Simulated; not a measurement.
# Nb-Al-Nb stack of (100) layers: phonons along a line and the smearing

Does Nb-Al-Nb stack of (100) layers have a Kohn anomaly or a soft branch that a wide smearing hides? The first relaxation steps of the session are not shown, so no cell shown is the starting entry, unless a step says so.

Main program and level: unnamed code; DFT LDA, scalar-relativistic, plane waves, PAW; PAW set soft_1.

## (1) The cell after earlier relaxation steps

The cell holds 3 atoms: 2 Nb and 1 Al. Its edges and angles: a = 2.681 Å, b = 2.681 Å, c = 31.900 Å, α = 90.0°, β = 90.0°, γ = 90.0°. Vacuum lies along c.

## (2) Relaxing tightly for phonons

Residual forces and stress shift phonon frequencies, so the cell is relaxed again, with tight thresholds and the mesh and smearing of this input. Earlier relaxation steps are not shown.

The input, input.yaml:

```yaml
crystal:
  lattice:
    - [2.680897798, 0.0, 0.0]
    - [0.0, 2.680897798, 0.0]
    - [0.0, 0.0, 31.9000003]
  atoms:
    - { symbol: Nb, position: [0.0, 0.0, 0.1718009478] }
    - { symbol: Al, position: [0.5, 0.5, 0.2358934147] }
    - { symbol: Nb, position: [0.0, 0.0, 0.2999858816] }
  periodic: [true, true, false]
kpoints:
  mp_grid: { grid: [12, 12, 1] }
hamiltonian:
  xc: lda
  pseudopotentials: { kind: paw, paw: { folder: soft_1 }, xc_functional: pbe }
scf:
  occupations: { method: methfessel_paxton, width: 0.2 }
output:
  forces: true
  stress: true
  eigenvalues: true
relax:
  adjacent_minimum: "off"
  f_tol: 0.001
  max_steps: 60
  cell: { stress_2d_tol: 0.002 }
```

Command:

```
> dft run input.yaml --threads 4 --pin off --max-ram 12288MiB --backend cpu --events-out ev --progress --plain --runs-dir out
```

Numbers of over 12 decimals in the logs are rounded to 6 here.

What it wrote:

```text
[the first part of the log is left out]
  E_paw        = -6394.425205  (= ΣΔE_a)
  E_vpaw       = -247.861424  (= ΣTr[D̂ρ^β])
  E_aug_tail   = 0.000077  (compensation charges beyond the density's cutoff)
  E_ewald      = 27859.142454
  E_core_change = 0.907104  (= ΣΔE_core)
  E_smearing   = 0.003517  (= −TS)
  E_closure    = 0.000000  (closes the sum)
  Σ components = -9395.964583   (vs F -9395.964583, Δ=0.00e0)
--- Forces (eV/Å), atoms counted from 1 ---
  atom   1  Nb    -0.00000000     0.00000000    -0.00000543
  atom   2  Al     0.00000000     0.00000000     0.00000000
  atom   3  Nb     0.00000000     0.00000000     0.00000543
  max |Σ_I F_I| component: 1.69e-21 eV/Å
--- 2D stress c σ (N/m, compression-positive) ---
        0.000054       0.000000       0.000000
        0.000000       0.000054       0.000000
        0.000000       0.000000       0.000000
  P = ½ c Tr σ = 0.0001 N/m
--- Band table (eV; the first three rows and the last of 28) ---
  k-point 0: bands = ["-59.7646", "-59.7638", "-36.0094", "-35.9829", "-35.0168", "-35.0168", "-35.0162", "-35.0162", "-14.2114", "-10.2665", "-8.7475", "-7.9472", "-7.8696", "-6.0835", "-5.4609", "-4.7956", "-2.4387", "-2.4387", "-2.1073"]
  k-point 1: bands = ["-59.7504", "-59.7496", "-35.9951", "-35.9693", "-35.1341", "-35.1333", "-35.0067", "-35.0062", "-14.0751", "-10.0511", "-8.5527", "-7.7455", "-7.6760", "-5.9790", "-5.5062", "-5.0356", "-2.8196", "-2.3919", "-2.0689"]
  k-point 2: bands = ["-59.7113", "-59.7106", "-35.9558", "-35.9317", "-35.4465", "-35.4450", "-34.9792", "-34.9786", "-13.6827", "-9.5087", "-8.1757", "-7.1471", "-7.0500", "-5.8107", "-5.6882", "-5.5642", "-3.3311", "-2.2646", "-1.9486"]
  k-point 27: bands = ["-59.3386", "-59.3381", "-36.3795", "-36.3795", "-36.3779", "-36.3779", "-35.5967", "-35.5831", "-9.7687", "-9.4777", "-7.9315", "-7.9315", "-6.3390", "-6.3390", "-5.2386", "-2.6469", "-2.0298", "-2.0298", "-1.5028"]
--- Relaxed structure (4 steps of the walk, 4 accepted, 1 SCFs on fresh bases) ---
  F+E_penalty+E_count = -9395.96458295 eV   max|allowed force component| = 5.433e-6 eV/Å   (the final SCF, on the basis selected at the relaxed cell)
  cell:  # Å, volume = 229.3925 Å³
    - [2.681602, 0, 0.0]
    - [0, 2.681602, 0.0]
    - [0.0, 0.0, 31.9000003]
  atoms:
    - { symbol: Nb, position: [0, 0, 0.171882] }
    - { symbol: Al, position: [0.5, 0.5, 0.235893] }
    - { symbol: Nb, position: [0, 0, 0.299905] }
```

Run time: 9.7 s. Hardware: 4 threads of Arm Neoverse V2, shared host; peak memory 0.52 GiB.

Little changed from the start: no atom moved by 0.005 Å and no cell edge by 0.1 %.

This step gave:

```yaml
metallic_on_mesh: yes
gap_on_the_k_mesh: 0 eV
```

## (3) Phonons along a line: Fermi–Dirac smearing of 0.1 eV

Each wavevector is solved by itself, so no interpolation smooths a dip of the branch.

The input, input.yaml:

```yaml
crystal:
  lattice:
    - [2.6816017585, 0.0, 0.0]
    - [0.0, 2.6816017585, 0.0]
    - [0.0, 0.0, 31.9000003]
  atoms:
    - { symbol: Nb, position: [0.0, 0.0, 0.1718818919] }
    - { symbol: Al, position: [0.5, 0.5, 0.2358934147] }
    - { symbol: Nb, position: [0.0, 0.0, 0.2999049375] }
  periodic: [true, true, false]
kpoints:
  mp_grid: { grid: [16, 16, 1] }
hamiltonian:
  xc: lda
  pseudopotentials: { kind: paw, paw: { folder: soft_1 }, xc_functional: pbe }
scf:
  occupations: { method: fermi_dirac, width: 0.1 }
output:
  eigenvalues: true
phonons:
  method: dfpt
  qpoints:
    - [0, 0, 0]
    - [0.0, 0.0625, 0.0]
    - [0.0, 0.1875, 0.0]
    - [0.0, 0.3125, 0.0]
    - [0.0, 0.4375, 0.0]
```

What it wrote:

```text
Warning: crystal.symmetry: narrowed to the stabiliser of the run's FFT grids — unitary ops 16 → 8. A phonons.method: dfpt run fills in the rows of the dynamical matrix that it does not solve by its symmetry operations, which is exact only for operations that map its FFT grids onto themselves: filled in by any other, the frequencies could depend on the order in which like atoms are typed, or, by more than the grids' own error, on where the crystal sits among the grids' points. Excluded: 8 operations. The run can therefore solve more perturbations, solve them on more k-points, or both, and cost more. [rest of the remark cut]
[...]
Crystal: 3 atoms, lattice volume = 229.393 Å³
Basis set: ecut = 420 eV, 4519 PW (Γ), exchange–correlation on 36×36×432 points (8 copies of the dense FFT grid, shifted against one another)
Bands: 19, of which v1, the nominal top of the filled ones, is band 15 counted from 1 (14 counted from 0)
Symmetry: 16 space group operations
k-points: 45 of 256 (irreducible under 8 space group operations)
[...]
SCF iter   1: F=—  HF=-9398.603904 eV  |F-HF|=—  |Δ(HF+E_count)|=         —  Δρ=3.90e-2  dr2=1.67e1  ethr=3.10e-3  ⟨swp⟩=13.4  Hψ=7697  notcnv=0
[...]
SCF iter  12: F=-9396.005002 eV  HF=-9396.005002 eV  |F-HF|=1.82e-11  |Δ(HF+E_count)|=  3.87e-10  Δρ=1.25e-8  dr2=6.03e-13  ethr=1.00e-12  ⟨swp⟩=14.0  Hψ=7260  notcnv=0
SCF 1 converged in 12 iterations: F = -9396.005002 eV  dr2 = 6.03e-13
[...]
NSCF: frozen V_eff on 45 k-points
WARN: eigensolver did not converge in 2 slots of this pass, the one above among them; of largest residual over every band (k=1): 1 band(s) unlocked (lowest unlocked band 18, counted from 0; max residual 4.92e-4 eV among the unlocked bands, 4.92e-4 eV over every band); of lowest unlocked band (k=1): band 18
[...]
DFPT response loops at q = (0, 0, 0) (fractional): preconditioner auto → none (partly filled bands, converged f_vac=0.709); β = 0.50; Broyden in place of MSR1
[...]
SCF converged after 12 iterations
Free energy (F): -9396.005002 eV
[...]
Internal energy: -9395.879815 eV  (E = F + TS)
E sigma→0 (E₀):  -9395.942408 eV
Entropy (-TS):   -0.125187 eV (-41.729 meV/atom)
Fermi energy:    -5.213154 eV
[...]
--- Band table (eV; the first three rows and the last of 45) ---
  k-point 0: bands = [... 11 lower, -7.9542, -7.8770, -6.0848, -5.4607, -4.7895, -2.4392, -2.4392, -2.1087]
  k-point 1: bands = [... 11 lower, -7.8443, -7.7677, -6.0263, -5.4821, -4.9278, -2.6711, -2.4127, -2.0907]
  k-point 2: bands = [... 11 lower, -7.4661, -7.4486, -5.8467, -5.6071, -5.2976, -3.1232, -2.3369, -2.0153]
  k-point 44: bands = [... 11 lower, -7.9266, -6.3376, -6.3376, -5.2406, -2.6514, -2.0278, -2.0278, -1.4876]
--- Phonons (Γ-DFPT): 6 representative perturbations + reference (Σ response iterations 33) ---
  ASR residual: 1.273e-3 → 0.000e0 eV/Å²; symmetrization residual: 3.382e-6 eV/Å²
  The last average, over the group as it would stand without the narrowing to the FFT grids, took up to 1.850e-7 eV/Å² of the zone centre's force constants
  ASR residual per site (eV/Å²): 1.27e-3 1.02e-5 1.27e-3
  Γ frequencies (cm⁻¹): 0.00 0.00 0.00 96.31 96.31 121.50 236.16 236.16 342.18
  non-analytic LO–TO correction: not included (Born effective charges unavailable; polar crystals: no LO–TO splitting at Γ)
--- Phonons (arbitrary-q DFPT): 5 explicit q-points ---
  q = [0, 0, 0] (of the zone-centre solve; hermiticity 6.67e-7, symmetrization 7.51e-13, taken by the last average 1.82e-8): -0.00 0.00 0.00 96.31 96.31 121.50 236.16 236.16 342.18
  q = [0, 0.0625, 0] (9 solved perturbations on 144 of 256 k-point pairs; hermiticity 5.69e-7, symmetrization 1.92e-9, taken by the last average 2.15e-8): -14.37 10.27 44.78 94.80 106.15 119.56 235.28 241.03 343.28
[...]
sum rule: each row above includes the acoustic sum rule's correction from the zone centre's row sums; it moved no ω² by more than (1.93 cm⁻¹)²
```

Wall time 9.7 min (4 threads); peak memory 1.7 GiB; 38 min of CPU time.

In the SCF lines HF is the Harris–Foulkes energy and dr2 the Hartree energy of the density residual, in eV; the loop may stop once dr2 is under the threshold and the program's other checks hold. Hψ counts applications of the Hamiltonian.

Each wavevector solved by linear response. Table of frequency by |q| along the line; 7 of 9 lines:

```
|q| along the line (Å⁻¹)  mode 1 (cm⁻¹)  mode 2 (cm⁻¹)  mode 3 (cm⁻¹)  mode 4 (cm⁻¹)  mode 5 (cm⁻¹)  mode 6 (cm⁻¹)  mode 7 (cm⁻¹)
                   0.000              0              0              0           96.3           96.3            122            236
                   0.146          -14.4           10.3           44.8           94.8            106            120            235
                   0.439          -20.9           58.8           82.0           86.5            145            145            229
                   0.732          -25.5           67.7           84.2            110            167            182            222
                   1.025          -34.1           65.5           69.2            121            194            212            218
```

## (4) Wavevectors along a line: Fermi–Dirac smearing of 0.25 eV

The smearing blurs the Fermi surface that screens the phonons; a Fermi–Dirac width is an electronic temperature.

Edit input.yaml of step 3 so:

```diff
@@ -16,3 +16,3 @@
 scf:
-  occupations: { method: fermi_dirac, width: 0.1 }
+  occupations: { method: fermi_dirac, width: 0.25 }
 output:
```

Wider smearing eases the sum over k-points of a metal but moves the result away from its zero-temperature value.

What it wrote:

```text
[...]
band count auto-derived: 22 (N_el = 29.0; filled up to band 15; 19 by the electrons, moments and atoms)
[...]
Crystal: 3 atoms, lattice volume = 229.393 Å³
Basis set: ecut = 420 eV, 4519 PW (Γ), exchange–correlation on 36×36×432 points (8 copies of the dense FFT grid, shifted against one another)
Bands: 22, of which v1, the nominal top of the filled ones, is band 15 counted from 1 (14 counted from 0)
Symmetry: 16 space group operations
k-points: 45 of 256 (irreducible under 8 space group operations)
[...]
SCF iter   1: F=—  HF=-9398.844512 eV  |F-HF|=—  |Δ(HF+E_count)|=         —  Δρ=3.83e-2  dr2=1.59e1  ethr=3.10e-3  ⟨swp⟩=13.6  Hψ=9053  notcnv=0
[...]
SCF iter  12: F=-9396.295236 eV  HF=-9396.295236 eV  |F-HF|=9.09e-12  |Δ(HF+E_count)|=   7.82e-9  Δρ=1.09e-8  dr2=3.90e-13  ethr=1.00e-12  ⟨swp⟩=15.6  Hψ=8701  notcnv=0
SCF 1 converged in 12 iterations: F = -9396.295236 eV  dr2 = 3.90e-13
[...]
SCF converged after 12 iterations
Free energy (F): -9396.295236 eV
[...]
Internal energy: -9395.655994 eV  (E = F + TS)
E sigma→0 (E₀):  -9395.975615 eV
Entropy (-TS):   -0.639243 eV (-213.081 meV/atom)
Fermi energy:    -5.099480 eV
[...]
--- Band table (eV; the first three rows and the last of 45) ---
  k-point 0: bands = [... 11 lower, -7.8828, -7.8059, -6.0157, -5.4198, -4.7387, -2.3616, -2.3616, -2.0321, ... 3 higher]
  k-point 1: bands = [... 11 lower, -7.7727, -7.6965, -5.9567, -5.4397, -4.8755, -2.5957, -2.3351, -2.0185, ... 3 higher]
  k-point 2: bands = [... 11 lower, -7.3942, -7.3770, -5.7749, -5.5589, -5.2436, -3.0539, -2.2593, -1.9387, ... 3 higher]
  k-point 44: bands = [... 11 lower, -7.8461, -6.2631, -6.2631, -5.1590, -2.5777, -1.9568, -1.9568, -1.4083, ... 3 higher]
[...]
ASR residual: 3.217e-3 → 0.000e0 eV/Å²; symmetrization residual: 2.848e-6 eV/Å²
[...]
ASR residual per site (eV/Å²): 3.22e-3 3.47e-5 3.22e-3
  Γ frequencies (cm⁻¹): 0.00 0.00 0.00 93.80 93.80 121.26 235.45 235.45 346.18
[...]
--- Phonons (arbitrary-q DFPT): 5 explicit q-points ---
[...]
```

Run time: 12 min. Hardware: 4 threads; peak memory 1.8 GiB; 46 min of CPU time.

Each wavevector solved by linear response. The frequency by |q| along the line; 7 of 9 lines:

```
|q| along the line (Å⁻¹)  mode 1 (cm⁻¹)  mode 2 (cm⁻¹)  mode 3 (cm⁻¹)  mode 4 (cm⁻¹)  mode 5 (cm⁻¹)  mode 6 (cm⁻¹)  mode 7 (cm⁻¹)
                   0.000              0              0              0           93.8           93.8            121            235
                   0.146          -12.0           10.0           46.0           92.4            105            121            235
                   0.439          -20.1           60.6           84.4           90.3            147            148            229
                   0.732          -14.5           72.6           91.3            112            176            192            223
                   1.025          -1.89           67.2           91.5            140            198            218            219
```

Against step 3 (now smearing width 0.25 eV), the free energy moves by -96.7 meV an atom.

## (5) Phonons along a line: Fermi–Dirac smearing of 0.04 eV

The smearing blurs the Fermi surface that screens the phonons; a Fermi–Dirac width is an electronic temperature.

Edit input.yaml of step 4 so:

```diff
@@ -16,3 +16,3 @@
 scf:
-  occupations: { method: fermi_dirac, width: 0.25 }
+  occupations: { method: fermi_dirac, width: 0.04 }
 output:
```

Narrower smearing comes nearer the zero-temperature value but asks more of the mesh.

What it wrote:

```text
[...]
Crystal: 3 atoms, lattice volume = 229.393 Å³
Basis set: ecut = 420 eV, 4519 PW (Γ), exchange–correlation on 36×36×432 points (8 copies of the dense FFT grid, shifted against one another)
Bands: 19, of which v1, the nominal top of the filled ones, is band 15 counted from 1 (14 counted from 0)
Symmetry: 16 space group operations
k-points: 45 of 256 (irreducible under 8 space group operations)
[...]
SCF iter   1: F=—  HF=-9398.569553 eV  |F-HF|=—  |Δ(HF+E_count)|=         —  Δρ=3.91e-2  dr2=1.71e1  ethr=3.10e-3  ⟨swp⟩=14.3  Hψ=7911  notcnv=0
[...]
SCF iter  12: F=-9395.950662 eV  HF=-9395.950662 eV  |F-HF|=2.49e-10  |Δ(HF+E_count)|=  7.97e-10  Δρ=5.19e-8  dr2=6.13e-12  ethr=1.00e-12  ⟨swp⟩=14.9  Hψ=7690  notcnv=0
SCF 1 converged in 12 iterations: F = -9395.950662 eV  dr2 = 6.13e-12
[...]
SCF converged after 12 iterations
Free energy (F): -9395.950662 eV
[...]
Internal energy: -9395.929403 eV  (E = F + TS)
E sigma→0 (E₀):  -9395.940033 eV
Entropy (-TS):   -0.021260 eV (-7.087 meV/atom)
Fermi energy:    -5.262268 eV
[...]
--- Band table (eV; the first three rows and the last of 45) ---
  k-point 0: bands = [... 11 lower, -7.9870, -7.9098, -6.1132, -5.4834, -4.8146, -2.4701, -2.4701, -2.1396]
  k-point 1: bands = [... 11 lower, -7.8770, -7.8004, -6.0548, -5.5053, -4.9535, -2.7014, -2.4436, -2.1203]
  k-point 2: bands = [... 11 lower, -7.4988, -7.4813, -5.8758, -5.6317, -5.3241, -3.1518, -2.3678, -2.0463]
  k-point 44: bands = [... 11 lower, -7.9574, -6.3683, -6.3683, -5.2689, -2.6797, -2.0581, -2.0581, -1.5205]
[...]
ASR residual: 1.930e-4 → 0.000e0 eV/Å²; symmetrization residual: 4.250e-6 eV/Å²
[...]
ASR residual per site (eV/Å²): 1.93e-4 2.81e-6 1.93e-4
  Γ frequencies (cm⁻¹): 0.00 0.00 0.00 97.30 97.30 127.55 236.18 236.18 342.10
[...]
--- Phonons (arbitrary-q DFPT): 5 explicit q-points ---
[...]
```

It took 9.2 min on 4 threads; peak memory 1.7 GiB.

(Continued in part 2 of 2.)

[Logs are printed without paths, hosts, clocks, repeated set-up lines and the standing remarks that a program may print on its own settings, such as how far it seeks lower states.]

[Hosts, paths, dates, database ids (printed as entryN), source tags and the programs' standing remarks are cut or masked in the printed files.]
